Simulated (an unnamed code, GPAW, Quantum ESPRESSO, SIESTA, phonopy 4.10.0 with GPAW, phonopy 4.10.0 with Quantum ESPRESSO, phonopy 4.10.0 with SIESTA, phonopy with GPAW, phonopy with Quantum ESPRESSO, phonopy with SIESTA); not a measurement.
# BaOs (Pm-3m): zone-centre modes from displaced atoms

Aim: the zone-centre modes of BaOs (Pm-3m) from the forces on displaced atoms, in more than one program.

Main program and level: Quantum ESPRESSO 7.5; DFT LDA, plane waves, GBRV ultrasoft pseudopotentials (first level).

The structure was built from a prototype and need not be the compound's stable phase.

**1. Starting point**

The structure is cubic, space group Pm-3m (No. 221). The conventional cell has a = 4.184 Å, b = 4.184 Å, c = 4.184 Å, α = 90.00°, β = 90.00°, γ = 90.00°. Nearest to Ba lie 8 Os at 3.62 Å. Nearest to Os lie 8 Ba at 3.62 Å. Farther neighbours are not listed.

**2. A first look**

A cheap run with smearing and empty bands tells whether the crystal has a gap, which sets the smearing width and the k meshes later on.

This step: DFT LDA, scalar-relativistic, plane waves, PAW; PAW set soft_1 (unnamed code).

File input.yaml:

```yaml
crystal:
  lattice:
    - [4.18400949, 0.0, 0.0]
    - [0.0, 4.18400949, 0.0]
    - [0.0, 0.0, 4.18400949]
  atoms:
    - { symbol: Ba, position: [0.0, 0.0, 0.0] }
    - { symbol: Os, position: [0.5, 0.5, 0.5] }
kpoints:
  mp_grid: { grid: [4, 4, 4] }
hamiltonian:
  xc: lda
  pseudopotentials: { kind: paw, paw: { folder: soft_1 }, xc_functional: pbe }
scf:
  occupations: { method: gaussian, width: 0.1 }
output:
  forces: true
  stress: true
  eigenvalues: true
```

Run with:

```
> dft run input.yaml --threads 4 --pin off --max-ram 9216MiB --backend cpu --events-out ev --progress --plain --runs-dir out
```

Then come: relaxing the cell, Quantum ESPRESSO LDA; forces on displaced atoms, Quantum ESPRESSO LDA (own cell); from forces to phonons, Quantum ESPRESSO LDA (own cell); the level's own cell, GPAW LDA; displaced cells, GPAW LDA (own cell); force constants by phonopy, GPAW LDA (own cell); the two compared: Quantum ESPRESSO LDA GBRV ultrasoft 40 (own cell) and GPAW LDA 600 (own cell); forces on displaced atoms, SIESTA LDA DZP; from forces to phonons, SIESTA LDA DZP; the two compared: Quantum ESPRESSO LDA GBRV ultrasoft 40 (own cell) and SIESTA LDA DZP; all levels side by side. Settings of the main run: X LDA, P GBRV ultrasoft, cutoff 40 Ry, smearing width 0.00735 Ry, 10×10×10 k-mesh, own relaxed cell on, 1×1×1 supercell, displacement 0.02 Å, n displaced cells 2.

What does the calculation give for the highest and lowest optical mode, Quantum ESPRESSO LDA GBRV ultrasoft 40 (own cell)?

2 atoms give 6 modes, of which three are translations at zero and 3 are optical. In the optical mode the centre of mass rests, so Ba takes the share M(Os)/(M(Ba) + M(Os)) = 58 % of the kinetic energy. With Quantum ESPRESSO LDA the optical modes of BaOs at the zone centre lie at 118 cm⁻¹, so it is stable at Γ.

- highest and lowest optical mode, Quantum ESPRESSO LDA GBRV ultrasoft 40 (own cell): 118 and 118 cm⁻¹
- highest and lowest optical mode, GPAW LDA 600 (own cell): 120 and 120 cm⁻¹
- highest and lowest optical mode, SIESTA LDA DZP: 169 and 169 cm⁻¹
- highest optical zone-centre mode (no LO-TO term) (first level): 117.5 cm⁻¹

In the first level's cell, SIESTA LDA DZP misses Quantum ESPRESSO LDA GBRV ultrasoft 40 by 44 % of its highest frequency (root mean square). Each in its own relaxed cell, GPAW LDA 600 misses Quantum ESPRESSO LDA GBRV ultrasoft 40 by 1.8 % of its highest frequency (root mean square). GPAW LDA 600 (own cell) and SIESTA LDA DZP stand 42 % apart by the same measure. The levels ran on unlike k meshes (10×10×10 and 12×12×12), which enters the differences in a metal. Where modes are paired by rank, a crossing of modes can hide larger changes than these shares show. No row of the table has an imaginary mode at the zone centre; other wavevectors were not solved. These are harmonic frequencies at zero temperature: anharmonic shifts and linewidths and thermal expansion are left out. Spin-orbit coupling is left out, which can matter for the heavy elements here. In a metal the frequencies hang on the k mesh and the smearing, most of all near Kohn anomalies. The unnamed code's run uses PAW files made for PBE under another functional. The structure is a hypothetical one, built on a prototype. The electrons are smeared by 0.1 eV in the forces, which acts like an electron temperature; in a metal or semimetal, modes can move by several per cent with it and with the k mesh.

Measured cost (LDA, BaOs, 2 atoms), on shared hosts:

| program | run | k-mesh | cutoff | hardware | wall time |
| --- | --- | --- | --- | --- | --- |
| unnamed code | SCF | 4×4×4 | 420 eV | 4 threads of Arm Neoverse N1 | 0.73 s |

[Host names and launcher messages were left out of these logs when they were recorded.]

[Logs are printed without paths, hosts, clocks, repeated set-up lines and the standing remarks that a program may print on its own settings, such as how far it seeks lower states.]

[Hosts, paths, dates, database ids (printed as entryN), source tags and the programs' standing remarks are cut or masked in the printed files.]
